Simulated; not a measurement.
## Pt(111) / 3 × (3 Ag(111), 3 Pt(111)) / Pt(111): do interface resistances add?

Wanted: transmission through repeats of Pt(111) / 3 × (3 Ag(111), 3 Pt(111)) / Pt(111).

Main program and level: unnamed code; plane-wave DFT, PBE, PAW files; ballistic transport by layer matching (Landauer), zero bias; PAW set soft_1.

## (1) Starting point

The cell holds 24 atoms: 15 Pt and 9 Ag. Cell: a = 2.773 Å, b = 2.773 Å, c = 57.014 Å, α = 90.0°, β = 90.0°, γ = 120.0°. It derives from Pt and Ag. Regions: lead, 9 atoms (9 Pt); films, 15 atoms (9 Ag and 6 Pt). The structure is stacked along c, and the current runs across the ab planes.

## (2) With 3 films

The film is laid into the lead at the lead's in-plane lattice, and the cell closes on the lead's own image. The mesh across the current, 30×30, is finer than the density's, because channels open and close sharply across the zone. Energies from -1 to 1 eV in steps of 0.036 eV cover the slope of the Fermi function at 300 K, so the program can form a conductance.

input.yaml reads:

```yaml
crystal:
  lattice:
    - [2.7731313745, 0.0, 0.0]
    - [-1.3865656872, 2.4016022183, 0.0]
    - [0.0, 0.0, 57.0137273029]
  atoms:
    - { symbol: Pt, position: [0.0, 0.0, 0.01985708] }
    - { symbol: Pt, position: [0.3333333333, 0.6666666667, 0.0595712399] }
    - { symbol: Pt, position: [0.6666666667, 0.3333333333, 0.0992853999] }
    - { symbol: Pt, position: [0.0, 0.0, 0.1389995598] }
    - { symbol: Ag, position: [0.3333333333, 0.6666666667, 0.1813170621] }
    - { symbol: Ag, position: [0.6666666667, 0.3333333333, 0.2262379066] }
    - { symbol: Ag, position: [0.0, 0.0, 0.2711587511] }
    - { symbol: Pt, position: [0.3333333333, 0.6666666667, 0.3134762534] }
    - { symbol: Pt, position: [0.6666666667, 0.3333333333, 0.3531904133] }
    - { symbol: Pt, position: [0.0, 0.0, 0.3929045733] }
    - { symbol: Ag, position: [0.3333333333, 0.6666666667, 0.4352220755] }
    - { symbol: Ag, position: [0.6666666667, 0.3333333333, 0.48014292] }
    - { symbol: Ag, position: [0.0, 0.0, 0.5250637645] }
    - { symbol: Pt, position: [0.3333333333, 0.6666666667, 0.5673812668] }
    - { symbol: Pt, position: [0.6666666667, 0.3333333333, 0.6070954267] }
    - { symbol: Pt, position: [0.0, 0.0, 0.6468095867] }
    - { symbol: Ag, position: [0.3333333333, 0.6666666667, 0.6891270889] }
    - { symbol: Ag, position: [0.6666666667, 0.3333333333, 0.7340479334] }
    - { symbol: Ag, position: [0.0, 0.0, 0.778968778] }
    - { symbol: Pt, position: [0.3333333333, 0.6666666667, 0.8212862802] }
    - { symbol: Pt, position: [0.6666666667, 0.3333333333, 0.8610004402] }
    - { symbol: Pt, position: [0.0, 0.0, 0.9007146001] }
    - { symbol: Pt, position: [0.3333333333, 0.6666666667, 0.9404287601] }
    - { symbol: Pt, position: [0.6666666667, 0.3333333333, 0.98014292] }
kpoints:
  mp_grid: { grid: [15, 15, 1] }
hamiltonian:
  xc: pbe
  pseudopotentials: { kind: paw, paw: { folder: soft_1 } }
scf:
  occupations: { method: fermi_dirac, width: 0.1 }
output:
  transmission: { leads: [[0, 1]], kmesh: [30, 30], e_range: [-1.0, 1.0], de: 0.036 }
  write_potential: true
  write_density: true
  volumetric_format: npy
  elf: true
```

Run with:

```bash
dft run input.yaml --threads 4 --pin off --max-ram 8192MiB --backend cpu --events-out ev --progress --plain --runs-dir out
```

Numbers of over 12 decimals in the logs are rounded to 6 here.

What it wrote:

```text
Engine: dft, aarch64-unknown-linux-gnu
Pseudopotentials: kind: paw
Pseudopotential: Pt, paw, valence charge 18, recommended cutoff 420 eV (normal), soft_1/Pt.paw
Pseudopotential: Ag, paw, valence charge 19, recommended cutoff 420 eV (normal), soft_1/Ag.paw
Functional definition: PBE
  parameter kappa = 0.804
  parameter beta = 0.066725
  exchange = pbe_x(kappa = kappa, mu = beta*pi^2/3)
  correlation = pbe_c(beta = beta)
Crystal: 24 atoms, lattice volume = 379.709 Å³
Basis set: ecut = 420 eV, 7463 PW (Γ)
Bands: 265, of which v1, the nominal top of the filled ones, is band 221 counted from 1 (220 counted from 0)
Symmetry: 12 space group operations
Space group: P-3m1 (ITA 164), of the structure as read, at distance tolerance 7.2e-5 Å
k-points: 27 of 225
Non-local potential: Pt, projectors of the file, l = 0: 3, l = 1: 2, l = 2: 2, l = 3: 1
Non-local potential: Ag, projectors of the file, l = 0: 3, l = 1: 2, l = 2: 2, l = 3: 1
PAW form: soft (Blöchl's): semilocal exchange-correlation on the pseudo side does not see the compensation charge
PAW one-centre angular grid: Pt, 590 points (default); XC on 64 Gauss nodes
PAW one-centre angular grid: Ag, 590 points (default); XC on 64 Gauss nodes
Initial density: superposition of atomic densities (chi_scale 0.1, normalization cell, long waves of neutral atoms (reshape's long-wave potential 47.98 eV rms, cloud 2.81 Å wide))
Initial wavefunctions: pseudopotential atomic-orbital guess
Functional: x = pbe(κ = 0.804, μ = 0.219515), c = pbe(β = 0.066725)
SCF iter   1: F=—  HF=-256205.090435 eV  |F-HF|=—  |Δ(HF+E_count)|=         —  Δρ=1.25e-1  dr2=8.38e2  ethr=3.10e-3  ⟨swp⟩=4.4  Hψ=21179  notcnv=0  defer=285
preconditioner: auto → Kerker (q_TF=auto, 2.797 Å⁻¹)  [metal: Δε(μ)=0.014 eV  Ē_g=9.827 eV  σ=0.100 eV  W_gap=0.03  n_scr=152 (ndim 8)  ℏωp=30.1 eV  f_vac=0.000  D(μ)=17.65/eV (n_scr^D=190)]
SCF iter   2: F=—  HF=-256191.695240 eV  |F-HF|=—  |Δ(HF+E_count)|=    1.34e1  Δρ=6.45e-2  dr2=2.87e2  ethr=3.10e-3  ⟨swp⟩=2.0  Hψ=10928  notcnv=0  defer=591
SCF iter   3: F=—  HF=-256186.426253 eV  |F-HF|=—  |Δ(HF+E_count)|=    5.27e0  Δρ=1.86e-2  dr2=7.75e1  ethr=3.10e-3  ⟨swp⟩=2.3  Hψ=11209  notcnv=0  defer=613
SCF iter   4: F=—  HF=-256186.137101 eV  |F-HF|=—  |Δ(HF+E_count)|=   2.89e-1  Δρ=6.04e-3  dr2=5.77e0  ethr=3.10e-3  ⟨swp⟩=1.0  Hψ=8235  notcnv=0  defer=613
SCF iter   5: F=—  HF=-256185.964674 eV  |F-HF|=—  |Δ(HF+E_count)|=   1.72e-1  Δρ=2.63e-3  dr2=2.12e0  ethr=1.31e-3  ⟨swp⟩=1.1  Hψ=6481  notcnv=0  defer=618
SCF iter   6: F=—  HF=-256185.920161 eV  |F-HF|=—  |Δ(HF+E_count)|=   4.45e-2  Δρ=1.34e-3  dr2=6.97e-1  ethr=4.81e-4  ⟨swp⟩=1.1  Hψ=7229  notcnv=0  defer=632
SCF iter   7: F=—  HF=-256185.918827 eV  |F-HF|=—  |Δ(HF+E_count)|=   1.33e-3  Δρ=5.95e-4  dr2=1.17e-1  ethr=1.58e-4  ⟨swp⟩=1.0  Hψ=7502  notcnv=0  defer=670
SCF iter   8: F=—  HF=-256185.918633 eV  |F-HF|=—  |Δ(HF+E_count)|=   1.94e-4  Δρ=1.64e-4  dr2=1.34e-2  ethr=2.66e-5  ⟨swp⟩=1.0  Hψ=6471  notcnv=0  defer=670
SCF iter   9: F=—  HF=-256185.918602 eV  |F-HF|=—  |Δ(HF+E_count)|=   3.05e-5  Δρ=6.40e-5  dr2=2.25e-3  ethr=3.04e-6  ⟨swp⟩=1.0  Hψ=6471  notcnv=0  defer=670
SCF iter  10: F=—  HF=-256185.918609 eV  |F-HF|=—  |Δ(HF+E_count)|=   6.58e-6  Δρ=1.23e-5  dr2=3.73e-5  ethr=5.10e-7  ⟨swp⟩=1.0  Hψ=6471  notcnv=0  defer=670
SCF iter  11: F=—  HF=-256185.919454 eV  |F-HF|=—  |Δ(HF+E_count)|=   8.46e-4  Δρ=3.94e-6  dr2=1.57e-6  ethr=8.45e-9  ⟨swp⟩=1.0  Hψ=6507  notcnv=0  defer=670
SCF iter  12: F=—  HF=-256185.919454 eV  |F-HF|=—  |Δ(HF+E_count)|=   1.07e-8  Δρ=1.33e-6  dr2=1.84e-7  ethr=3.57e-10  ⟨swp⟩=1.1  Hψ=6477  notcnv=0  defer=670
SCF iter  13: F=-256185.919454 eV  HF=-256185.919454 eV  |F-HF|=9.66e-9  |Δ(HF+E_count)|=   3.43e-9  Δρ=4.34e-7  dr2=9.88e-9  ethr=2.27e-11  ⟨swp⟩=9.6  Hψ=25353  notcnv=0
SCF 1 converged in 13 iterations: F = -256185.919454 eV  dr2 = 9.88e-9
  greatest PAW one-centre occupation: 1.001 electrons in one spin orbital (limit 2), on the Ag atom at site 16 (counted from 0), in its partial waves of l = 0
transmission: 847 of 8463 steps passed
transmission: 1693 of 8463 steps passed
[...]
transmission: 8463 of 8463 steps passed
SCF converged after 13 iterations
Free energy (F): -256185.919454 eV
Harris-Foulkes:  -256185.919454 eV  (|F-HF|=9.66e-9)
Internal energy: -256185.085128 eV  (E = F + TS)
E sigma→0 (E₀):  -256185.502291 eV
Entropy (-TS):   -0.834326 eV (-34.764 meV/atom)
Fermi energy:    20.820240 eV
--- Per-component energies (eV) ---
  E_band       = -4099.474189
  E_kinetic    = 13172.163471
  E_local      = -41816.612492  (includes V_loc(G=0)·N_el)
  E_nonlocal   = 3343.256806
  E_hartree    = 18176.662564
  E_xc         = -4921.733097
  E_vxc        = -5890.099387  (∫ρ·V_xc dr)
  E_paw        = -177855.576587  (= ΣΔE_a)
  E_vpaw       = -9261.529388  (= ΣTr[D̂ρ^β])
  E_aug_tail   = 0.020725  (compensation charges beyond the density's cutoff)
  E_ewald      = -66283.266519
  E_smearing   = -0.834326  (= −TS)
  E_closure    = -0.000000  (closes the sum)
  Σ components = -256185.919454   (vs F -256185.919454, Δ=0.00e0)
--- Band table (eV; the first three rows and the last of 27) ---
  k-point 0: bands = [... 217 lower, 19.2755, 19.2755, 19.5286, 19.5286, 19.7684, 19.7727, 19.7727, 19.7736, ... 40 higher]
  k-point 1: bands = [... 217 lower, 19.3037, 19.3322, 19.3430, 19.4302, 19.5550, 19.5792, 19.7386, 19.7839, ... 40 higher]
  k-point 2: bands = [... 217 lower, 19.3367, 19.3975, 19.4087, 19.6093, 19.7092, 19.7881, 19.7890, 19.8098, ... 40 higher]
  k-point 26: bands = [... 217 lower, 24.9162, 24.9292, 24.9292, 24.9460, 24.9460, 25.1213, 25.1825, 25.1903, ... 40 higher]
--- Transmission ---
  basis      : 61 plane waves across, 93 finite elements along
  points     : 91, standing for a mesh of 30 x 30
  filling    : by the input's occupations and mesh, since the crystals that have channels conduct as metals do. If one of these is a semiconductor, that mesh has misplaced its level
  energies   : 56 from -1.000000 to 0.980000 eV about the Fermi level, 0.036000 eV apart; the leads are filled to 0.000000 eV, and channels, transmission and decay are at 0.008000 eV
  crystal 0  : Pt1, at the sites [0, 1], period 2.2643 Å, over 20.38 Å; its Hamiltonian steps by up to 1.6 meV
    offset         : up to 0.0000 Å between an atom of the period and one for which it stands
    filled         : 17.7 meV over the level at which it is neutral
    channels       : 1.725556e0 a spin
    conductance    : 1.9987e15 S/m² at 300 K; may be off by some 0.0 % by where its bands' edges are placed, 2.9 % from the k-mesh, 2.7 % from the distance to neutral
    slowest decay  : 0.0694 /Å at (0.3333, 0.3000)
  junction   : crystal 0 to crystal 0, -0.70 to 54.05 Å
    transmission   : 4.229306e-1 a spin
    conductance    : 4.6156e14 S/m² at 300 K (5.3797e14 on every other point, 4.6198e14 on every other energy)
    error estimate : 0.1 % from the energy spacing and 1.7 % from band edges of the leads and from resonances (wavevectors taken as independent; lower de), 10.8 % from the k-mesh, 2.2 % from the steps of its leads' Hamiltonians or their offsets (lay more layers), 1.7 % from the distance to neutral
    resistance     : 1.6663e-3 Ω µm² beyond half of each lead's own
```

Wall time 6.6 min (4 threads of Arm Neoverse V1, shared host); peak memory 3 GiB.

This step gave:

| Item | Value |
| --- | --- |
| free energy | -256185.9195 eV |
| energy at zero smearing | -256185.5023 eV |
| Fermi energy | 20.82 eV |
| cell area | 6.660 Å² |
| step of the lead's potential | 1.6 meV |
| ballistic conductance of the lead | 2.00e15 S/m² |
| estimated errors of the lead's conductance | 0, 2.9, 2.7 % (band edges, k-mesh, distance from neutral) |
| lead conductance per cell | 1.718 G₀ |
| conductance of the junction | 4.62e14 S/m² |
| junction conductance per cell | 0.3967 G₀ |
| estimated errors of the junction's conductance | 0.1, 1.7, 10.8, 2.2, 1.7 % (energy step, band edges, k-mesh, leads' steps, distance from neutral) |
| area resistance that the stack adds (contact term taken off, spin by spin) | 1.666 fΩ m² |

Per spin. The transmission, zone mean by energy, zero at the Fermi level:

| energy (eV) | transmission, zone mean |
| --- | --- |
| -1.000 | 0.355 |
| -0.928 | 0.346 |
| -0.856 | 0.343 |
| -0.784 | 0.364 |
| -0.712 | 0.409 |
| -0.676 | 0.398 |
| -0.604 | 0.418 |
| -0.568 | 0.448 |
| -0.532 | 0.383 |
| -0.460 | 0.402 |
| -0.388 | 0.360 |
| -0.316 | 0.344 |
| -0.244 | 0.369 |
| -0.172 | 0.355 |
| -0.100 | 0.337 |
| -0.028 | 0.401 |
| 0.008 | 0.423 |
| 0.080 | 0.365 |
| 0.152 | 0.441 |
| 0.224 | 0.419 |
| 0.296 | 0.391 |
| 0.368 | 0.403 |
| 0.440 | 0.415 |
| 0.512 | 0.438 |
| 0.584 | 0.440 |
| 0.656 | 0.440 |
| 0.692 | 0.439 |
| 0.764 | 0.442 |
| 0.836 | 0.462 |
| 0.908 | 0.486 |
| 0.980 | 0.516 |

Per spin. The open channels, zone mean, lead by energy, zero at the Fermi level:

energy (eV), open channels, zone mean, lead and a bar from the least value:
```
   -1.000       1.59 #####################
   -0.892       1.53 ###################
   -0.820       1.61 #####################
   -0.712       1.63 #####################
   -0.640       1.63 #####################
   -0.532       1.77 ########################
   -0.424       1.73 #######################
   -0.352       1.79 #########################
   -0.244       1.97 #############################
   -0.136       2.04 ##############################
   -0.064       1.86 ##########################
    0.008       1.73 #######################
    0.044       1.58 ####################
    0.116       1.36 ################
    0.224       1.18 ############
    0.332       0.98 ########
    0.404       0.88 ######
    0.512       0.62 
    0.620       0.66 #
    0.692       0.67 #
    0.800       0.74 ##
    0.872       0.68 #
    0.980       0.70 ##
```

Transmission over k1 and k2. At 0.0080 eV from the Fermi level.

log10 of the mean of each cell; the least values stand at a floor. Values, 12 rows by 16 columns:
```
-1.4 -0.4 -0.3 -0.2 -0.2 -0.2 -0.3 -0.4 -0.6 -1.2 -6.0 -6.0 -6.0 -6.0 -6.0 -6.0
-0.4 -0.4 -0.1 -0.1 -0.1 -0.1 -0.1 -0.1 -0.1 -0.4 -0.6 -6.0 -6.0 -6.0 -6.0 -6.0
-0.3 -0.3 -0.1  0.0  0.0 -0.1 -0.2 -0.1  0.0 -0.1 -0.2 -0.4 -1.3 -6.0 -6.0 -6.0
-0.3 -0.5 -0.1  0.0 -0.3 -0.4 -0.4 -0.3 -0.2 -0.1 -0.1 -0.3 -0.3 -0.9 -6.0 -6.0
-0.4 -0.4 -0.1  0.0 -0.6 -0.2 -0.7 -1.2 -0.4 -0.4 -0.3  0.0 -0.1 -0.3 -0.7 -6.0
-1.4 -0.2 -0.1  0.0 -0.3 -0.2 -0.8 -1.3 -1.3 -0.9 -0.2 -0.2  0.0 -0.1 -0.2 -0.9
-6.0 -0.8 -0.3 -0.1  0.0 -0.4 -0.4 -0.9 -1.3 -2.4 -0.4 -0.5 -0.1  0.0 -0.1 -0.5
-5.4 -6.0 -0.7 -0.3 -0.2  0.0 -0.3 -0.4 -0.2 -0.3 -0.1 -0.5 -0.2  0.0 -0.2 -0.2
-5.5 -6.0 -6.0 -1.0 -0.3 -0.3  0.0 -0.1 -0.3 -0.6 -0.6 -0.3 -0.1  0.0 -0.3 -0.1
-5.4 -6.0 -6.0 -6.0 -1.4 -0.4 -0.3 -0.1  0.0  0.0  0.0  0.0  0.0  0.0 -0.2 -0.3
-5.8 -6.0 -6.0 -6.0 -6.0 -6.0 -0.7 -0.4 -0.2 -0.2 -0.2 -0.3 -0.2 -0.2 -0.2 -0.3
-3.5 -6.0 -5.5 -5.5 -5.6 -5.5 -5.9 -5.4 -0.9 -0.6 -0.4 -0.3 -0.3 -0.4 -0.5 -1.2
```
Columns: k1 (b1) from -0.5 to 0.467; rows upwards: k2 (b2) from -0.5 to 0.467.

Open channels over k1 and k2. At 0.0080 eV from the Fermi level.

Ten even steps from '0' (0.00) to '9' (3.00), each cell a mean:
```
997655679776556996335569665335
668865686666558966533364445333
663976665336667794655365006535
664666664333366666466664100366
668666666333346666668668524368
699363666633336666364897666567
669333335664336663333377664336
667553333466536663333357666334
663663333335533653333346645644
864866644444354633444466666668
599966666666556655666666667999
996686666555533654355555666956
644654664333335634553333446636
633365665333336653665333336666
663356685333336663356643333396
665556669735356663334665535398
696353697786666663333366666697
666300156666566666333356666656
664540056466548666553356666836
633353346333566995564447658976
843346686443368964468898644688
595566676665569596666676666669
```
Columns: k1 (b1) from -0.5 to 0.467; rows upwards: k2 (b2) from -0.5 to 0.467.

ELF in the ca plane at fractional y = 0.000, with atoms of Pt and Ag within 0.2 Å of it. It is the smooth field of the valence electrons, not physical close to the nuclei.

Ten even steps from '0' (0.13) to '9' (0.78), each cell a mean:
```
66521111000011112566652100000000000001478520
65321122111122111456531101100000110001345310
33211233211233211223221012210001221000122101
22111354222244311122210023320001332000000001
22111343211234311122210013320001332000011001
54311222111122211345421001110000111000233210
66521111100111112566642100000000000001466520
76521111000011112567652110000000000002599630
```
Columns run along c (16.0 Å, from fractional 0.02 to 0.30 of the cell), rows up along a (2.8 Å). Atoms in or near the plane, at fractional coordinates: Pt at (0.02, 0.00), Pt at (0.14, 0.00), Ag at (0.27, 0.00).

Electrostatic potential energy in the ca plane at fractional y = 0.000, with atoms of Pt and Ag within 0.2 Å of it. With pseudopotentials it is smooth inside the atoms' cores, unlike the true potential.

Ten even steps from '0' (-46 eV) to '9' (24 eV), each cell a mean:
```
00389999999999998300049999999999999998567579
13699988999988999632379999899999989999655689
77899867899876899977899987789998778999877899
99999755799755799999999976679998667999999999
88999756899865799988999986689998668999988999
35799888999988899754589998899999889999766789
00489999999999998410159999999999999998656579
00279999999999998200038999999999999997578669
```
Columns run along c (16.0 Å, from fractional 0.02 to 0.30 of the cell; values clipped at the 3rd and 97th percentile), rows up along a (2.8 Å). Atoms in or near the plane, at fractional coordinates: Pt at (0.02, 0.00), Pt at (0.14, 0.00), Ag at (0.27, 0.00).

Valence density in the ca plane at fractional y = 0.000, with atoms of Pt and Ag within 0.2 Å of it. It is the smooth field of the valence electrons, not physical close to the nuclei.

Ten steps, logarithmic in the rise over the least value, from '0' (0 e/Å³) to '9' (19 e/Å³), each cell a mean:
```
88631111100111112688752101100000110003699741
76421222111122212466631112210001221001467521
43211343211234311233321123321012332100233211
21112354322345321112110134431012443100011101
22112344321344321122210124421012443100122111
55321233211233211355421112210001221101355421
87521111100111112578742111100000111002588731
88631111000011113688852100000000000013799841
```
Columns run along c (16.0 Å, from fractional 0.02 to 0.30 of the cell), rows up along a (2.8 Å). Atoms in or near the plane, at fractional coordinates: Pt at (0.02, 0.00), Pt at (0.14, 0.00), Ag at (0.27, 0.00).

The lead's potential steps by 1.6 meV from period to period, small in itself. The program estimates the junction's conductance to 11 % from the k-mesh, 1.7 % from the leads' distance from neutral and 2.2 % from their steps.

By hand: 1/G − 1/G_lead = 1/0.4616 − 1/1.999 = 1.67 fΩ m² with G in 10¹⁵ S/m².

(Part 1 of 2 ends here.)

[Logs are printed without paths, hosts, clocks, repeated set-up lines and the standing remarks that a program may print on its own settings, such as how far it seeks lower states.]

[Hosts, paths, dates, database ids (printed as entryN), source tags and the programs' standing remarks are cut or masked in the printed files.]
